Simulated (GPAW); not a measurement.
# Near-edge structure at the O K edge of MnO2 (Pyrolusite, P4_2/mnm), part 2 of 3

What does one-electron theory with a core hole give for the O K edge of MnO2 (Pyrolusite, P4_2/mnm)?

GPAW 26.7.0; X-ray absorption from dipole matrix elements to empty bands, plane-wave PAW LDA.

So far. Step 2 (Ground state of the crystal): The mesh shows no gap, so the system is treated as a metal and the core electron is put at the Fermi level (neutral cell).

### Step 4. Spectrum with XCH, O atom 3

The holes are 5.3 Å apart. In GPAW the data set carries the hole's charge, so charge=0 means a charged cell and charge=-1 a neutral one. The excited electron is kept in the cell, where it fills the lowest empty states and screens the hole. After the field has converged, empty bands are computed with the density fixed and the dipole matrix elements are summed.

The absorber has 2 Mn at 1.88 Å and 1 Mn at 1.90 Å (distorted trigonal planar, site symmetry m2m).

xas.py reads:

```python
import numpy as np
from ase import Atoms
from ase.parallel import parprint, paropen
from gpaw import GPAW, PW, FermiDirac, Mixer, MixerDif, setup_paths
from gpaw.test import gen
setup_paths.insert(0, '.')
gen('O', name='fch1s', xcname='LDA', corehole=(1, 0, 1), write_xml=True)
from gpaw.mpi import world
world.barrier()

atoms = Atoms('Mn4O8',
    cell=[[4.3983, 0, 2.873],
     [0, 4.3983, 2.873],
     [-4.3983, 0, 2.873]],
    scaled_positions=[[0.25, 0.5, 0.75],
     [0.75, 0.5, 0.25],
     [0, 0, 0],
     [0.5, 0, 0.5],
     [0.55515, 0.19485, 0.75],
     [0.05515, 0.19485, 0.25],
     [0, 0.69485, 0.30515],
     [0.5, 0.69485, 0.80515],
     [0.94485, 0.80515, 0.75],
     [0.44485, 0.80515, 0.25],
     [0, 0.30515, 0.69485],
     [0.5, 0.30515, 0.19485]],
    magmoms=[4.0, 4.0, -4.0, -4.0, 0.0, 0.0, 0.0, 0.0, 0.0, 0.0, 0.0, 0.0],
    pbc=True)
atoms.calc = calc = GPAW(legacy_gpaw=True, mode=PW(500, force_complex_dtype=True), xc='LDA', setups={4: 'fch1s'},
    kpts={'size': (4, 4, 4), 'gamma': True}, occupations=FermiDirac(0.1),
    charge=-1, mixer=MixerDif(0.05, 8, 50), maxiter=150,
    convergence={'density': 0.0001, 'eigenstates': 1e-6}, txt='scf.txt')
energy = atoms.get_potential_energy() + calc.get_reference_energy()
ef = calc.get_fermi_level()
out = dict(energy=energy, fermi=ef, forces=atoms.get_forces().tolist(), magmoms=atoms.get_magnetic_moments().tolist())
parprint(f'all-electron energy {energy:.4f} eV, Fermi level {ef:.4f} eV')
ev = np.array([[calc.get_eigenvalues(k, s) for k in range(len(calc.get_ibz_k_points()))] for s in range(calc.get_number_of_spins())])
out['homo'], out['lumo'], out['counts'] = ev[ev < ef].max(), ev[ev > ef].min(), sorted(set((ev < ef).sum((0, 2)).tolist()))
out['filled'] = (ev[:, 0] < ef).sum(1).tolist()

from ase.units import Ha
from gpaw.xas import dipole_matrix_elements
nb = int(calc.get_number_of_electrons() / 2) + 89
top, nb = nb, nb + 8 + nb // 12
nscf = calc.fixed_density(kpts={'size': (5, 5, 5), 'gamma': True}, nbands=nb,
    convergence={'bands': top, 'eigenstates': 5e-3}, maxiter=60, txt='nscf.txt')
cell = atoms.cell.array
ops = [cell.T @ U.T @ np.linalg.inv(cell.T) for U in nscf.wfs.kd.symmetry.op_scc]
E = np.arange(-6, 34, 0.1)
fwhm = np.interp(E, [4, 25], [0.9, 3.5])
Y, X, zero, highest = 0, 0, 1e9, 1e9
for spin in range(nscf.get_number_of_spins()):
    wfs = nscf.wfs
    mine = wfs.bd.get_slice()  # this rank's bands
    A = dipole_matrix_elements(wfs.setups[4])
    eps = np.zeros((wfs.kd.nibzkpts, nb))
    d = np.zeros((3, A.shape[1], wfs.kd.nibzkpts, nb), complex)
    for kpt in wfs.kpt_u:
        if kpt.s == spin and 4 in kpt.P_ani:
            eps[kpt.k, mine] = kpt.eps_n * Ha
            d[:, :, kpt.k, mine] = (kpt.weight * wfs.nspins / 2) ** 0.5 * np.inner(A, kpt.P_ani[4])
    world.sum(eps)
    world.sum(d)
    T = np.einsum('amkn,bmkn->abkn', d, d.conj()).real
    T = sum(np.einsum('ai,ijkn,bj->abkn', R, T, R) for R in ops) / len(ops)
    empty = eps > ef
    zero, highest = min(zero, eps[empty].min()), min(highest, eps[:, top - 1].min())
    lines = [(eps, T, empty)] if spin == 0 else lines + [(eps, T, empty)]
for eps, T, empty in lines:
    f = np.einsum('aakn->akn', T).reshape(3, -1)
    x = eps.ravel() - zero
    w = np.interp(x, E, fwhm) / 2.35482
    g = np.exp(-0.5 * ((E[:, None] - x) / w) ** 2) / (w * (2 * np.pi) ** 0.5)
    Y = Y + (f * empty.ravel()) @ g.T
    X = X + (f * ~empty.ravel()) @ g.T
out.update(E=E.round(2).tolist(), xas=Y.tolist(), xes=X.tolist(), zero=zero, valid=highest - zero, nk=len(eps), nb=nb)
for i in range(0, len(E), 10):
    parprint(f'{E[i]:7.2f}', *(f'{v:10.3e}' for v in Y[:, i]))
import json
with paropen('out.json', 'w') as f:
    json.dump(out, f)
```

On the command line:

```bash
$ OMP_NUM_THREADS=1 mpirun -n 4 gpaw python xas.py
```

Numbers of over 12 decimals in the logs are rounded to 6 here.

The program printed:

```text
Input parameters:
  charge: -1
  convergence: {density: 0.0001,
                eigenstates: 1e-06}
  kpts: {gamma: True,
         size: (4, 4, 4)}
  maxiter: 150
  mixer: {backend: pulay,
          beta: 0.05,
          method: difference,
          nmaxold: 8,
          weight: 50}
  mode: {ecut: 500.0,
         force_complex_dtype: True,
         name: pw}
  occupations: {fixmagmom: False,
                name: fermi-dirac,
                width: 0.1}
  setups: {4: fch1s}

Initialize ...

[... PAW data sets ...]

Reference energy: -141494.485717  # eV

Spin-polarized calculation.
Initial magnetic moment: 0.000000

[... convergence settings ...]
Symmetries present (total): 2
  [... symmetry matrices ...]

64 k-points: 4 x 4 x 4 Monkhorst-Pack grid + [1/8,1/8,1/8]
24 k-points in the irreducible part of the Brillouin zone
       k-points in crystal coordinates                weights
   0:     0.00000000    0.00000000    0.00000000          1/64
   1:     0.00000000    0.25000000    0.25000000          2/64
   2:     0.00000000    0.50000000    0.50000000          1/64
   3:     0.25000000   -0.25000000   -0.25000000          2/64
   4:     0.25000000   -0.25000000    0.25000000          2/64
   5:     0.25000000   -0.25000000    0.50000000          4/64
   6:     0.25000000    0.00000000   -0.25000000          4/64
   7:     0.25000000    0.00000000    0.00000000          2/64
   8:     0.25000000    0.25000000   -0.25000000          2/64
   9:     0.25000000    0.25000000    0.00000000          4/64
          ...
  23:     0.50000000    0.50000000    0.50000000          1/64

Wave functions: Plane wave expansion
  Cutoff energy: 500.000 eV
  Number of coefficients (min, max): 2794, 2863
  Pulay-stress correction: 0.000000 eV/Ang^3 (de/decut=0.000000)
  Using FFTW library
  Wavefunction extrapolation:
    Improved wavefunction reuse through dual PAW basis

Occupation numbers: Fermi-Dirac:
  width: 0.1000  # eV

Eigensolver
   Davidson(niter=2)

Densities:
  Coarse grid: 28*28*28 grid
  Fine grid: 56*56*56 grid
  Total Charge: 0.000000

Density mixing:
  Method: difference
  Backend: pulay
  Linear mixing parameter: 0.05
  old densities: 8
  Width of damping distribution: 1.1
  Damping of long wavelength oscillations: 50

[... Hamiltonian set-up ...]
Number of atoms: 12
Number of atomic orbitals: 84
Number of bands in calculation: 70
Number of valence electrons: 109
Bands to converge: occupied

... initialized

Initializing position-dependent things.

Density initialized from atomic densities
Creating initial wave functions:
  70 bands from LCAO basis set

                   O

              O
                   O
           Mn         Mn
             O
              O
        O          O
               Mn
             O

               Mn

Atomic positions and initial magnetic moments

Positions:
   0 Mn    -2.199150    2.199150    4.309500    ( 0.0000,  0.0000,  4.0000)
   1 Mn     2.199150    2.199150    4.309500    ( 0.0000,  0.0000,  4.0000)
   2 Mn     0.000000    0.000000    0.000000    ( 0.0000,  0.0000, -4.0000)
   3 Mn     0.000000    0.000000    2.873000    ( 0.0000,  0.0000, -4.0000)
   4 O     -0.857009    0.857009    4.309500    ( 0.0000,  0.0000,  0.0000)
   5 O     -0.857009    0.857009    1.436500    ( 0.0000,  0.0000,  0.0000)
   6 O     -1.342141    3.056159    2.873000    ( 0.0000,  0.0000,  0.0000)
   7 O     -1.342141    3.056159    5.746000    ( 0.0000,  0.0000,  0.0000)
   8 O      0.857009    3.541291    7.182500    ( 0.0000,  0.0000,  0.0000)
   9 O      0.857009    3.541291    4.309500    ( 0.0000,  0.0000,  0.0000)
  10 O     -3.056159    1.342141    2.873000    ( 0.0000,  0.0000,  0.0000)
  11 O      1.342141    1.342141    2.873000    ( 0.0000,  0.0000,  0.0000)

Unit cell:
           periodic     x           y           z      points  spacing
[...]
iter:  13  -134.113690c  -4.06  -3.13    +0.2166
iter:  14  -134.113830c  -4.08  -3.44    +0.2145
iter:  15  -134.113401c  -4.99  -3.48    +0.2099
iter:  16  -134.113317c  -5.53  -3.66    +0.2063
iter:  17  -134.113306c  -6.09c -3.69    +0.2050
iter:  18  -134.113208c  -5.36  -3.69    +0.2052
iter:  19  -134.113189c  -5.97  -3.94    +0.2048
iter:  20  -134.113182c  -6.32c -4.23c   +0.2044

Converged after 20 iterations.

Dipole moment: (-0.144158, -0.127976, 0.042467) |e|*Ang

Total magnetic moment: (0.000000, 0.000000, 0.204420)
Local magnetic moments:
   0 Mn ( 0.000000,  0.000000,  2.388718)
   1 Mn ( 0.000000,  0.000000,  2.365652)
   2 Mn ( 0.000000,  0.000000, -2.270756)
   3 Mn ( 0.000000,  0.000000, -2.270757)
   4 O  ( 0.000000,  0.000000, -0.175206)
   5 O  ( 0.000000,  0.000000, -0.035415)
   6 O  ( 0.000000,  0.000000,  0.036770)
   7 O  ( 0.000000,  0.000000,  0.036770)
   8 O  ( 0.000000,  0.000000, -0.043039)
   9 O  ( 0.000000,  0.000000, -0.007385)
  10 O  ( 0.000000,  0.000000,  0.036770)
  11 O  ( 0.000000,  0.000000,  0.036770)

Energy contributions relative to reference atoms: (reference = -141494.485717)

Kinetic:        +63.078657
Potential:      -75.254665
External:        +0.000000
XC:            -122.104927
Entropy (-ST):   -0.130326
Local:           +0.232916
SIC:             +0.000000
--------------------------
Free energy:   -134.178345
Extrapolated:  -134.113182

Spin contamination: 6.451655 electrons
Showing only first 2 kpts
                      Up                     Down
 Kpt  Band  Eigenvalues  Occupancy  Eigenvalues  Occupancy
  0    52      5.52480    0.99987      5.42770    0.99995
  0    53      5.66428    0.99946      5.68681    0.99933
  0    54      5.75708    0.99865      5.83720    0.99699
  0    55      6.31990    0.72628      6.33043    0.70487

  1    52      5.37308    0.99997      5.47514    0.99992
  1    53      5.55053    0.99983      5.75457    0.99868
  1    54      6.47000    0.37165      6.03576    0.97849
  1    55      6.65344    0.08631      6.74858    0.03520

Fermi level: 6.41749

No gap
No difference between direct/indirect transitions

Forces in eV/Ang:
  0 Mn   -2.29832    2.29832   -0.00001
  1 Mn    0.30754   -0.30754   -0.00000
  2 Mn    1.31873   -1.31873    2.26478
  3 Mn    1.31874   -1.31874   -2.26481
  4 O    -0.47474    0.47474    0.00008
  5 O    -0.15142    0.15142    0.00003
  6 O     0.27236    0.14759    0.05083
  7 O     0.27234    0.14760   -0.05083
  8 O     0.14929   -0.14929   -0.00003
  9 O    -0.41125    0.41125   -0.00003
 10 O    -0.14759   -0.27236    0.05083
 11 O    -0.14760   -0.27234   -0.05083
Scalar-relativistic atomic LDA calculation for O (Oxygen, Z=8)
Core hole in 1s state (1s occupation: 1.0)
300 radial gridpoints.
|------------------------------------------------|
|------------------------------------------------|
[... the atom generator's iteration count ...]

Energy contributions:
-------------------------
Kinetic:      +54.046737
XC:            -5.876031
Potential:   -102.458324
-------------------------
Total:        -54.287618

state      eigenvalue         ekin         rmax
-----------------------------------------------
1s^1.0 :   -21.731873    30.611423        0.127
2s^2.0 :    -1.594915     4.066245        0.801
2p^4.0 :    -1.067100     3.825706        0.682
-----------------------------------------------
(units: Bohr and Hartree)

Generating PAW setup
Kinetic energy of the core from tauc = 30.636371
Cutoffs:
rc(s)=1.300
rc(p)=1.130
rc(d)=1.170
rc(vbar)=1.300
rc(comp)=1.260
rc(nct)=1.300

Kinetic energy of the core states: 30.611423
Charge: 1.0
Core electrons: 1.0
Valence electrons: 6.0
Pseudo-core charge: 0.000198
Shape function alpha=6.299
Pseudo-electron charge 5.280306
state    eigenvalue         norm
--------------------------------
2s(2) :    -1.594915     1.065643
*s    :    -0.594915
2p(4) :    -1.067100     0.787205
*p    :    -0.067100
*d    :     0.000000
--------------------------------

Diagonalizing with gridspacing h=0.050

state   all-electron     PAW
-------------------------------
2s:      -1.594915    -1.596334
2p:      -1.067100    -1.073375
*d:                   -0.060686
*f:                   -0.013559
-------------------------------
all-electron energy -141628.5989 eV, Fermi level 6.4175 eV
  -6.00  1.040e-59  1.040e-59  5.619e-60
  -5.00  2.651e-43  2.651e-43  1.458e-43
  -4.00  7.353e-30  7.353e-30  4.207e-30
  -3.00  2.269e-19  2.269e-19  1.408e-19
  -2.00  8.266e-12  8.266e-12  5.957e-12
  -1.00  4.298e-07  4.298e-07  3.823e-07
  -0.00  6.385e-05  6.385e-05  6.632e-05
[...]
31.00  6.138e-05  6.138e-05  9.076e-05
  32.00  6.218e-05  6.218e-05  1.098e-04
  33.00  6.783e-05  6.783e-05  1.233e-04
```

Elapsed: 2.2 min, on 4 MPI ranks of AMD EPYC 9R14 (Zen 4), shared host; peak memory 0.65 GiB.

The O K spectrum, O atom 3, excited-electron core hole (neutral cell) (energy from the lowest empty level; intensity scaled to a mean of 1 over the first 20 eV; polarised curves are means over the symmetry-equivalent atoms):

| E (eV) | isotropic | ε ⊥ c | ε ∥ c |
| --- | --- | --- | --- |
| -2.0 | 0.00 | 0.00 | 0.00 |
| -1.0 | 0.00 | 0.00 | 0.00 |
| 0.0 | 0.51 | 0.50 | 0.52 |
| 1.0 | 1.64 | 1.65 | 1.62 |
| 2.0 | 1.18 | 0.96 | 1.61 |
| 3.0 | 1.96 | 1.79 | 2.30 |
| 4.0 | 0.31 | 0.30 | 0.32 |
| 5.0 | 0.00 | 0.00 | 0.00 |
| 6.0 | 0.00 | 0.00 | 0.00 |
| 7.0 | 0.02 | 0.02 | 0.02 |
| 8.0 | 0.14 | 0.14 | 0.15 |
| 9.0 | 0.45 | 0.45 | 0.46 |
| 10.0 | 1.09 | 1.06 | 1.16 |
| 11.0 | 1.54 | 1.35 | 1.94 |
| 12.0 | 1.58 | 1.30 | 2.14 |
| 13.0 | 1.90 | 1.64 | 2.42 |
| 14.0 | 2.23 | 2.15 | 2.41 |
| 15.0 | 2.08 | 2.29 | 1.66 |
| 16.0 | 1.54 | 1.84 | 0.93 |
| 17.0 | 0.91 | 1.10 | 0.52 |
| 18.0 | 0.52 | 0.60 | 0.35 |
| 19.0 | 0.38 | 0.40 | 0.33 |
| 20.0 | 0.37 | 0.34 | 0.43 |
| 21.0 | 0.42 | 0.35 | 0.57 |
| 22.0 | 0.48 | 0.40 | 0.63 |
| 23.0 | 0.55 | 0.54 | 0.57 |
| 24.0 | 0.64 | 0.72 | 0.48 |
| 25.0 | 0.71 | 0.84 | 0.45 |
| 26.0 | 0.70 | 0.81 | 0.46 |
| 27.0 | 0.64 | 0.73 | 0.47 |
| 28.0 | 0.61 | 0.68 | 0.48 |
| 29.0 | 0.59 | 0.63 | 0.50 |
| 30.0 | 0.55 | 0.54 | 0.58 |
| 31.0 | 0.56 | 0.48 | 0.71 |
| 32.0 | 0.61 | 0.49 | 0.86 |

Main maxima below 24 eV (height): 1.2 eV (1.68), 3.0 eV (1.96) and 14.2 eV (2.24). A K edge sees empty p states; the first features are O p mixed into the empty d states of the Mn neighbours, and the broad ones above probably into the cations' higher empty bands.

The total-energy difference is 524.37 eV. The functional leaves an error in such absolute values: in the free atom LDA prices this hole 4.1 eV below PBE (computed apart), and PBE is itself good to a few eV.

### Step 5. Spectrum with HCH, O atom 3

The holes are 5.3 Å apart. The data set carries half a charge, which charge=0 leaves uncompensated but for the background. Half a hole is Slater's transition state, a compromise that weakens the attraction. After the field has converged, empty bands are computed with the density fixed and the dipole matrix elements are summed.

Changed against the first core-hole run: core hole from full to half.

Edit xas.py of step 4 so:

```diff
@@ -6,3 +6,3 @@
 setup_paths.insert(0, '.')
-gen('O', name='fch1s', xcname='LDA', corehole=(1, 0, 1), write_xml=True)
+gen('O', name='hch1s', xcname='LDA', corehole=(1, 0, 0.5), write_xml=True)
 from gpaw.mpi import world
@@ -28,5 +28,5 @@
     pbc=True)
-atoms.calc = calc = GPAW(legacy_gpaw=True, mode=PW(500, force_complex_dtype=True), xc='LDA', setups={4: 'fch1s'},
+atoms.calc = calc = GPAW(legacy_gpaw=True, mode=PW(500, force_complex_dtype=True), xc='LDA', setups={4: 'hch1s'},
     kpts={'size': (4, 4, 4), 'gamma': True}, occupations=FermiDirac(0.1),
-    charge=-1, mixer=MixerDif(0.05, 8, 50), maxiter=150,
+    charge=0, mixer=MixerDif(0.05, 8, 50), maxiter=150,
     convergence={'density': 0.0001, 'eigenstates': 1e-6}, txt='scf.txt')
```

The program printed:

```text
Input parameters:
  convergence: {density: 0.0001,
                eigenstates: 1e-06}
  kpts: {gamma: True,
         size: (4, 4, 4)}
  maxiter: 150
  mixer: {backend: pulay,
          beta: 0.05,
          method: difference,
          nmaxold: 8,
          weight: 50}
  mode: {ecut: 500.0,
         force_complex_dtype: True,
         name: pw}
  occupations: {fixmagmom: False,
                name: fermi-dirac,
[...]
2s:      -1.207218    -1.208471
2p:      -0.667934    -0.672941
*d:                    0.000894
*f:                    0.033554
-------------------------------
all-electron energy -141898.7633 eV, Fermi level 5.8686 eV
  -6.00  2.380e-60  2.380e-60  3.980e-60
  -5.00  7.297e-44  7.297e-44  1.090e-43
  -4.00  2.501e-30  2.501e-30  3.260e-30
  -3.00  9.856e-20  9.856e-20  1.080e-19
[...]
32.00  6.765e-05  6.765e-05  9.633e-05
  33.00  6.792e-05  6.792e-05  1.137e-04
[key lines of the parts left out:]
Converged after 22 iterations.
Dipole moment: (-0.031027, -0.006853, 0.023018) |e|*Ang
Free energy:   -118.919059
Fermi level: 5.86857
```

Elapsed: 2.3 min, on 4 MPI ranks; peak memory 0.66 GiB; 9.2 min of CPU time.

| E (eV) | first run | this run |
| --- | --- | --- |
| -2.0 | 0.00 | 0.00 |
| -1.0 | 0.00 | 0.00 |
| 0.0 | 0.51 | 0.30 |
| 1.0 | 1.64 | 1.64 |
| 2.0 | 1.18 | 1.87 |
| 3.0 | 1.96 | 1.53 |
| 4.0 | 0.31 | 1.42 |
| 5.0 | 0.00 | 0.03 |
| 6.0 | 0.00 | 0.00 |
| 7.0 | 0.02 | 0.00 |
| 8.0 | 0.14 | 0.04 |
| 9.0 | 0.45 | 0.17 |
| 10.0 | 1.09 | 0.48 |
| 11.0 | 1.54 | 0.94 |
| 12.0 | 1.58 | 1.18 |
| 13.0 | 1.90 | 1.32 |
| 14.0 | 2.23 | 1.74 |
| 15.0 | 2.08 | 2.09 |
| 16.0 | 1.54 | 2.00 |
| 17.0 | 0.91 | 1.55 |
| 18.0 | 0.52 | 0.94 |
| 19.0 | 0.38 | 0.54 |
| 20.0 | 0.37 | 0.39 |
| 21.0 | 0.42 | 0.38 |
| 22.0 | 0.48 | 0.42 |
| 23.0 | 0.55 | 0.45 |
| 24.0 | 0.64 | 0.51 |
| 25.0 | 0.71 | 0.59 |
| 26.0 | 0.70 | 0.64 |
| 27.0 | 0.64 | 0.62 |
| 28.0 | 0.61 | 0.58 |
| 29.0 | 0.59 | 0.55 |
| 30.0 | 0.55 | 0.52 |
| 31.0 | 0.56 | 0.49 |
| 32.0 | 0.61 | 0.49 |

Against the first run the r.m.s. difference is 36 %. A shift of +0.6 eV leaves 21 %. Another feature, at 3.5 eV (2.32), becomes the highest below 16 eV; the one at 14.2 eV (2.24) is now at 15.3 eV (2.11).

### Step 6. Reference energy of the cell

The cell and mesh change for the next run, so it gets a reference energy of its own.

scf.py reads:

```python
import numpy as np
from ase import Atoms
from ase.parallel import parprint, paropen
from gpaw import GPAW, PW, FermiDirac, Mixer, MixerDif, setup_paths
from gpaw.test import gen
setup_paths.insert(0, '.')
gen('O', name='nch1s', xcname='LDA', corehole=(1, 0, 0), write_xml=True)
from gpaw.mpi import world
world.barrier()

atoms = Atoms('Mn2O4',
    cell=[[0, 0, 2.873],
     [4.3983, 0, 0],
     [0, 4.3983, 0]],
    scaled_positions=[[0.5, 0.5, 0.5],
     [0, 0, 0],
     [0.5, 0.80515, 0.19485],
     [0, 0.69485, 0.69485],
     [0.5, 0.19485, 0.80515],
     [0, 0.30515, 0.30515]],
    magmoms=[4.0, -4.0, 0.0, 0.0, 0.0, 0.0],
    pbc=True)
atoms.calc = calc = GPAW(legacy_gpaw=True, mode=PW(500, force_complex_dtype=True), xc='LDA', setups={2: 'nch1s'},
    kpts={'size': (6, 4, 4), 'gamma': True}, occupations=FermiDirac(0.1),
    charge=0, mixer=MixerDif(0.05, 8, 50), maxiter=150,
    convergence={'density': 0.0001, 'eigenstates': 1e-6}, txt='scf.txt')
energy = atoms.get_potential_energy() + calc.get_reference_energy()
ef = calc.get_fermi_level()
out = dict(energy=energy, fermi=ef, forces=atoms.get_forces().tolist(), magmoms=atoms.get_magnetic_moments().tolist())
parprint(f'all-electron energy {energy:.4f} eV, Fermi level {ef:.4f} eV')
ev = np.array([[calc.get_eigenvalues(k, s) for k in range(len(calc.get_ibz_k_points()))] for s in range(calc.get_number_of_spins())])
out['homo'], out['lumo'], out['counts'] = ev[ev < ef].max(), ev[ev > ef].min(), sorted(set((ev < ef).sum((0, 2)).tolist()))
out['filled'] = (ev[:, 0] < ef).sum(1).tolist()
import json
with paropen('out.json', 'w') as f:
    json.dump(out, f)
```

On the command line:

```bash
$ OMP_NUM_THREADS=1 mpirun -n 4 gpaw python scf.py
```

The program printed:

```text
Input parameters:
  convergence: {density: 0.0001,
                eigenstates: 1e-06}
  kpts: {gamma: True,
         size: (6, 4, 4)}
  maxiter: 150
  mixer: {backend: pulay,
          beta: 0.05,
          method: difference,
          nmaxold: 8,
          weight: 50}
  mode: {ecut: 500.0,
         force_complex_dtype: True,
         name: pw}
  occupations: {fixmagmom: False,
                name: fermi-dirac,
[...]
--------------------------------
2s(2) :    -0.872866     1.079797
*s    :     0.127134
2p(4) :    -0.337925     0.876472
*p    :     0.662075
*d    :     0.000000
--------------------------------

Diagonalizing with gridspacing h=0.050

state   all-electron     PAW
-------------------------------
2s:      -0.872866    -0.873954
2p:      -0.337925    -0.341740
*d:                    0.050276
*f:                    0.077289
-------------------------------
all-electron energy -71076.4746 eV, Fermi level 5.9997 eV
[key lines of the parts left out:]
Converged after 23 iterations.
Dipole moment: (0.000000, -0.000000, 0.000000) |e|*Ang
Free energy:    -53.931095
Fermi level: 5.99973
```

Elapsed: 17 s, on 4 MPI ranks; peak memory 0.24 GiB; 67 s of CPU time.

(Continued in part 3 of 3.)

[Banner, clock and machine lines of the logs are left out without a mark of their own.]

[Logs are printed without paths, hosts, clocks, repeated set-up lines and the standing remarks that a program may print on its own settings, such as how far it seeks lower states.]

[Hosts, paths, dates, database ids (printed as entryN), source tags and the programs' standing remarks are cut or masked in the printed files.]

[Lists of maxima count a maximum above −3 eV only where it reaches 4 % of the highest in the window and stands out from its surroundings by 2 % of it (1.5 % where it reaches 55 %); shoulders and weaker maxima are passed over, and of the rest the first, up to two pre-edge ones and the few strongest are named.]
